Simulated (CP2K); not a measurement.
# Near-edge X-ray absorption of oxalic acid by TDDFT

Where do the core excitations of oxalic acid lie (C K edge), and which settings decide that?

Calculated with CP2K 2026.2; linear-response TDDFT with core-valence separation, all-electron GAPW.

This is a report of a sequence of runs, with most program output left out.

### 1. Starting point

Bond lengths: O1–C2 1.340 Å, C2–O3 1.215 Å, C2–C4 1.559 Å, C4–O5 1.340 Å, C4–O6 1.215 Å, O1–H7 0.979 Å, O5–H8 0.979 Å. Angles: O1–C2–O3 121.9°, O1–C2–C4 112.7°, O3–C2–C4 125.4°, C2–O1–H7 104.5°, C2–C4–O5 112.7°, C2–C4–O6 125.4°, O5–C4–O6 121.9°, C4–O5–H8 104.5°.

### 2. Geometry

The start structure is a rough guess, built from the bonding pattern.

The input, run.inp:

```
&GLOBAL
  PROJECT mol
  RUN_TYPE GEO_OPT
  PRINT_LEVEL LOW
  PREFERRED_DIAG_LIBRARY SCALAPACK
&END GLOBAL
&MOTION
  &GEO_OPT
    OPTIMIZER BFGS
    MAX_ITER 60
    MAX_FORCE 6.0E-4
    MAX_DR 6.0E-3
    RMS_DR 3.0E-3
  &END GEO_OPT
&END MOTION
&FORCE_EVAL
  &DFT
    BASIS_SET_FILE_NAME BASIS_MOLOPT_UZH
    POTENTIAL_FILE_NAME POTENTIAL_UZH
    CHARGE 0
    &MGRID
      CUTOFF 320
      REL_CUTOFF 40
    &END MGRID
    &SCF
      EPS_SCF 1.0E-6
      MAX_SCF 60
    &END SCF
    &XC
      &XC_FUNCTIONAL PBE
      &END XC_FUNCTIONAL
    &END XC
  &END DFT
  &SUBSYS
    &CELL
      ABC 11 11 11
      PERIODIC XYZ
    &END CELL
    &TOPOLOGY
      &CENTER_COORDINATES
      &END CENTER_COORDINATES
    &END TOPOLOGY
    &COORD
      O    -1.015900    0.876000   -1.188100
      C    -0.733400    0.262800   -0.030300
      O    -1.559100    0.148600    0.854100
      C     0.733400   -0.262900    0.030300
      O     1.015900   -0.876100    1.188100
      O     1.559100   -0.148600   -0.854100
      H    -1.950100    1.153100   -1.097200
      H     1.950200   -1.153000    1.097300
    &END COORD
    &KIND O
      BASIS_SET TZV2P-MOLOPT-PBE-GTH-q6
      POTENTIAL GTH-PBE-q6
    &END KIND
    &KIND C
      BASIS_SET TZV2P-MOLOPT-PBE-GTH-q4
      POTENTIAL GTH-PBE-q4
    &END KIND
    &KIND H
      BASIS_SET TZV2P-MOLOPT-PBE-GTH-q1
      POTENTIAL GTH-PBE-q1
    &END KIND
  &END SUBSYS
&END FORCE_EVAL
```

The run is started by

```bash
$ OMP_NUM_THREADS=4 cp2k.psmp -i run.inp -o run.out
```

It took 65 s on 4 threads of Arm Neoverse V2, shared host; peak memory 0.8 GiB; 2.7 min of CPU time.

The optimisation converged. Bond lengths (Å): O1–C2 1.362, C2–O3 1.216, C2–C4 1.557, C4–O5 1.362, C4–O6 1.216, O–H 0.981.

### 3. C K edge, PBEh(45%), aug-cc-pVDZ

One atom of each bonding pattern is excited: C2 (bonded to C and 2 O), counted 2 times.

The input, run.inp:

```
&GLOBAL
  PROJECT mol
  RUN_TYPE ENERGY
  PRINT_LEVEL LOW
  PREFERRED_DIAG_LIBRARY SCALAPACK
&END GLOBAL
&FORCE_EVAL
  &DFT
    BASIS_SET_FILE_NAME EMSL_BASIS_SETS
    POTENTIAL_FILE_NAME POTENTIAL
    AUTO_BASIS RI_XAS MEDIUM
    CHARGE 0
    &MGRID
      CUTOFF 300
      REL_CUTOFF 50
      NGRIDS 5
    &END MGRID
    &QS
      METHOD GAPW
    &END QS
    &POISSON
      PERIODIC NONE
      PSOLVER WAVELET
    &END POISSON
    &SCF
      SCF_GUESS ATOMIC
      EPS_SCF 1.0E-07
      MAX_SCF 60
    &END SCF
    &XC
      &XC_FUNCTIONAL
        &HYB_GGA_XC_PBEH
          _BETA 0.45
        &END HYB_GGA_XC_PBEH
      &END XC_FUNCTIONAL
      &HF
        FRACTION 0.45
        &MEMORY
          MAX_MEMORY 6000
        &END MEMORY
      &END HF
    &END XC
    &XAS_TDP
      &DONOR_STATES
        DEFINE_EXCITED BY_INDEX
        ATOM_LIST 2
        STATE_TYPES 1s
        N_SEARCH 6
        LOCALIZE
      &END DONOR_STATES
      TAMM_DANCOFF T
      N_EXCITED 30
      GRID C 150 200
      &KERNEL
        RI_REGION 3
        &XC_FUNCTIONAL
          &HYB_GGA_XC_PBEH
            _BETA 0.45
          &END HYB_GGA_XC_PBEH
        &END XC_FUNCTIONAL
        &EXACT_EXCHANGE
          FRACTION 0.45
        &END EXACT_EXCHANGE
      &END KERNEL
    &END XAS_TDP
    &LOCALIZE
    &END LOCALIZE
  &END DFT
  &SUBSYS
    &CELL
      ABC 12 12 12
      PERIODIC NONE
    &END CELL
    &TOPOLOGY
      &CENTER_COORDINATES
      &END CENTER_COORDINATES
    &END TOPOLOGY
    &COORD
      O    -0.998653    0.904988   -1.173000
      C    -0.735806    0.254486   -0.005577
      O    -1.536309    0.093567    0.895716
      C     0.735622   -0.254477    0.005892
      O     0.999031   -0.905123    1.173044
      O     1.535769   -0.093359   -0.895629
      H    -1.935770    1.186902   -1.108677
      H     1.936117   -1.186984    1.108232
    &END COORD
    &KIND O
      BASIS_SET aug-cc-pVDZ
      POTENTIAL ALL
    &END KIND
    &KIND C
      BASIS_SET aug-cc-pVDZ
      POTENTIAL ALL
    &END KIND
    &KIND H
      BASIS_SET aug-cc-pVDZ
      POTENTIAL ALL
    &END KIND
  &END SUBSYS
&END FORCE_EVAL
```

Wall time 28 s (4 threads); peak memory 1.6 GiB.

156 basis functions. The leading line of an atom is its first one with 35 % of the strongest within 2.5 eV of its lowest line over the strength cut. The first lines with a strength over 0.0015, states within 0.01 eV together:

| atom | energy (eV) | states | strength, one atom |
| --- | --- | --- | --- |
| C2 (bonded to C and 2 O), 2 alike | 283.16 | 1 | 0.0627 |
|  | 288.48 | 1 | 0.0224 |
|  | 288.69 | 1 | 0.0030 |
|  | 289.23 | 1 | 0.0100 |
|  | 290.37 | 1 | 0.0045 |
|  | 290.59 | 1 | 0.0135 |
|  | 291.17 | 1 | 0.0120 |

On this uncorrected scale the thresholds (GW2X ionisation energy less its shift, from the run below) lie at C2 291.0 eV; lines above them are discretised continuum.

Broadened with Gaussians of full width 0.5 eV, alike atoms added (oscillator strength per eV; rows of zeros left out):

```csv
E (eV),sum
282.50,0.002
282.75,0.036
283.00,0.175
283.25,0.216
283.50,0.068
283.75,0.005
288.00,0.007
288.25,0.049
288.50,0.091
288.75,0.051
289.00,0.029
289.25,0.038
289.50,0.016
289.75,0.002
290.00,0.005
290.25,0.030
290.50,0.062
290.75,0.049
291.00,0.041
291.25,0.050
291.50,0.073
291.75,0.128
292.00,0.119
292.25,0.078
292.50,0.048
292.75,0.040
293.00,0.019
293.25,0.010
293.50,0.009
293.75,0.015
294.00,0.016
294.25,0.031
294.50,0.030
294.75,0.015
295.00,0.016
295.25,0.010
295.50,0.003
295.75,0.002
296.00,0.008
296.25,0.026
296.50,0.031
296.75,0.018
297.00,0.016
```

### 4. GW2X correction, C K edge

Changed: GW2X switched on. The orbitals of the earlier run with this functional and basis are copied in, so most of the SCF is skipped.

run.inp, as its differences from that of step 3:

```diff
@@ -25,3 +25,3 @@
     &SCF
-      SCF_GUESS ATOMIC
+      SCF_GUESS RESTART
       EPS_SCF 1.0E-07
@@ -64,2 +64,4 @@
       &END KERNEL
+      &GW2X
+      &END GW2X
     &END XAS_TDP
```

Elapsed: 9.5 s, on 4 threads; peak memory 1.6 GiB.

The closing ENERGY line (-376.407 Ha) differs from the SCF total energy (-377.983 Ha); it is printed after the GW2X step and isn't used here.

Against PBEh(45%) in aug-cc-pVDZ, the leading line moves by +6.79 eV, to 289.95 eV.

```csv
atom,GW2X shift (eV),core ionisation energy (eV),leading line (eV),term value (eV)
C2,6.79,297.75,289.95,7.80
```

### 5. Another functional, C K edge

Changed: functional from PBEh(45%) to BHandHLYP.

run.inp, as its differences from that of step 3:

```diff
@@ -31,8 +31,7 @@
       &XC_FUNCTIONAL
-        &HYB_GGA_XC_PBEH
-          _BETA 0.45
-        &END HYB_GGA_XC_PBEH
+        &HYB_GGA_XC_BHANDHLYP
+        &END HYB_GGA_XC_BHANDHLYP
       &END XC_FUNCTIONAL
       &HF
-        FRACTION 0.45
+        FRACTION 0.5
         &MEMORY
@@ -56,8 +55,7 @@
         &XC_FUNCTIONAL
-          &HYB_GGA_XC_PBEH
-            _BETA 0.45
-          &END HYB_GGA_XC_PBEH
+          &HYB_GGA_XC_BHANDHLYP
+          &END HYB_GGA_XC_BHANDHLYP
         &END XC_FUNCTIONAL
         &EXACT_EXCHANGE
-          FRACTION 0.45
+          FRACTION 0.5
         &END EXACT_EXCHANGE
```

Elapsed: 28 s, on 4 threads; peak memory 1.6 GiB.

Against PBEh(45%) in aug-cc-pVDZ, the leading line moves by +2.08 eV, to 285.24 eV; the strength of C2's goes from 0.0627 to 0.0674. The next line of C2 over the strength cut lies 5.66 eV higher, against 5.32.

### 6. GW2X on another functional, C K edge

Changed: functional from PBEh(45%) to BHandHLYP and GW2X switched on. The orbitals of the earlier run with this functional and basis are copied in, so most of the SCF is skipped.

run.inp, as its differences from that of step 3:

```diff
@@ -25,3 +25,3 @@
     &SCF
-      SCF_GUESS ATOMIC
+      SCF_GUESS RESTART
       EPS_SCF 1.0E-07
@@ -31,8 +31,7 @@
       &XC_FUNCTIONAL
-        &HYB_GGA_XC_PBEH
-          _BETA 0.45
-        &END HYB_GGA_XC_PBEH
+        &HYB_GGA_XC_BHANDHLYP
+        &END HYB_GGA_XC_BHANDHLYP
       &END XC_FUNCTIONAL
       &HF
-        FRACTION 0.45
+        FRACTION 0.5
         &MEMORY
@@ -56,10 +55,11 @@
         &XC_FUNCTIONAL
-          &HYB_GGA_XC_PBEH
-            _BETA 0.45
-          &END HYB_GGA_XC_PBEH
+          &HYB_GGA_XC_BHANDHLYP
+          &END HYB_GGA_XC_BHANDHLYP
         &END XC_FUNCTIONAL
         &EXACT_EXCHANGE
-          FRACTION 0.45
+          FRACTION 0.5
         &END EXACT_EXCHANGE
       &END KERNEL
+      &GW2X
+      &END GW2X
     &END XAS_TDP
```

Elapsed: 9.5 s, on 4 threads; peak memory 1.6 GiB; 25 s of CPU time.

The closing ENERGY line (-376.407 Ha) differs from the SCF total energy (-378.188 Ha); it is printed after the GW2X step and isn't used here.

Against PBEh(45%) in aug-cc-pVDZ, the leading line moves by +6.45 eV, to 289.61 eV. The next line of C2 over the strength cut lies 5.66 eV higher, against 5.32.

| atom | GW2X shift (eV) | core ionisation energy (eV) | leading line (eV) | term value (eV) |
| --- | --- | --- | --- | --- |
| C2 | 4.37 | 297.96 | 289.61 | 8.35 |

### 7. Another basis, C K edge

Changed: basis from aug-cc-pVDZ to 6-31G*.

run.inp, as its differences from that of step 3:

```diff
@@ -88,3 +88,3 @@
     &KIND O
-      BASIS_SET aug-cc-pVDZ
+      BASIS_SET 6-31G*
       POTENTIAL ALL
@@ -92,3 +92,3 @@
     &KIND C
-      BASIS_SET aug-cc-pVDZ
+      BASIS_SET 6-31G*
       POTENTIAL ALL
@@ -96,3 +96,3 @@
     &KIND H
-      BASIS_SET aug-cc-pVDZ
+      BASIS_SET 6-31G*
       POTENTIAL ALL
```

It took 19 s on 4 threads; peak memory 1.3 GiB; 40 s of CPU time.

Against PBEh(45%) in aug-cc-pVDZ, the leading line moves by +0.11 eV, to 283.27 eV. The next line of C2 over the strength cut lies 5.38 eV higher, against 5.32.

| atom | energy (eV) | states | strength, one atom |
| --- | --- | --- | --- |
| C2 (bonded to C and 2 O), 2 alike | 283.27 | 1 | 0.0628 |
|  | 288.65 | 1 | 0.0218 |
|  | 289.76 | 1 | 0.0113 |
|  | 291.00 | 1 | 0.0296 |

### 8. A changed run, C K edge

In this try the input is made faulty on purpose, to show what that does.

run.inp, as its differences from that of step 3:

```diff
@@ -25,3 +25,3 @@
     &SCF
-      SCF_GUESS ATOMIC
+      SCF_GUESS RESTART
       EPS_SCF 1.0E-07
@@ -52,3 +52,3 @@
       N_EXCITED 30
-      GRID C 150 200
+      GRID C 10 15
       &KERNEL
```

Wall time 6.7 s (4 threads); peak memory 1.5 GiB; 16 s of CPU time.

The input has a fault: the atomic grid of the kernel is far too coarse. Against PBEh(45%) in aug-cc-pVDZ, the leading line moves by +0.01 eV, to 283.17 eV.

```csv
atom,energy (eV),states,"strength, one atom"
"C2 (bonded to C and 2 O), 2 alike",283.17,1,0.0625
,288.48,1,0.0225
,288.69,1,0.0030
,289.23,1,0.0098
```

### 9. The C K edge level by level

```csv
level,exact exchange (%),C2 (eV)
PBEh(45%),45,283.16
BHandHLYP,50,285.24
PBEh(45%) + GW2X,45,289.95
BHandHLYP + GW2X,50,289.61
```

Leading lines.

### 10. What came out

```json
{"C 1s ionisation energy, PBEh(45%) + GW2X": "C2 297.75 eV", "C K edge, leading lines, PBEh(45%) + GW2X": "C2 289.95 eV"}
```

What this shows: With GW2X the ionisation energy of C2 follows the functional less (297.75 and 297.96 eV) than the term value does (7.80 and 8.35 eV). At the C K edge the leading line of C2 moves from 283.2 eV (PBEh(45%)) to 285.2 eV (BHandHLYP); with GW2X it lies at 289.9 eV (PBEh(45%)) and 289.6 eV (BHandHLYP). Lines are vertical, at one geometry, with no vibrational structure. GW2X ionisation energies and lines can be off by 1 to 2 eV either way, and a good line position may hide errors that cancel. These values hold no scalar relativity, about 0.1 eV for C 1s. Rydberg lines, and the discretised continuum above threshold, depend on the basis and the box.

[Logs are printed without paths, hosts, clocks, repeated set-up lines and the standing remarks that a program may print on its own settings, such as how far it seeks lower states.]

[Hosts, paths, dates, database ids (printed as entryN), source tags and the programs' standing remarks are cut or masked in the printed files.]
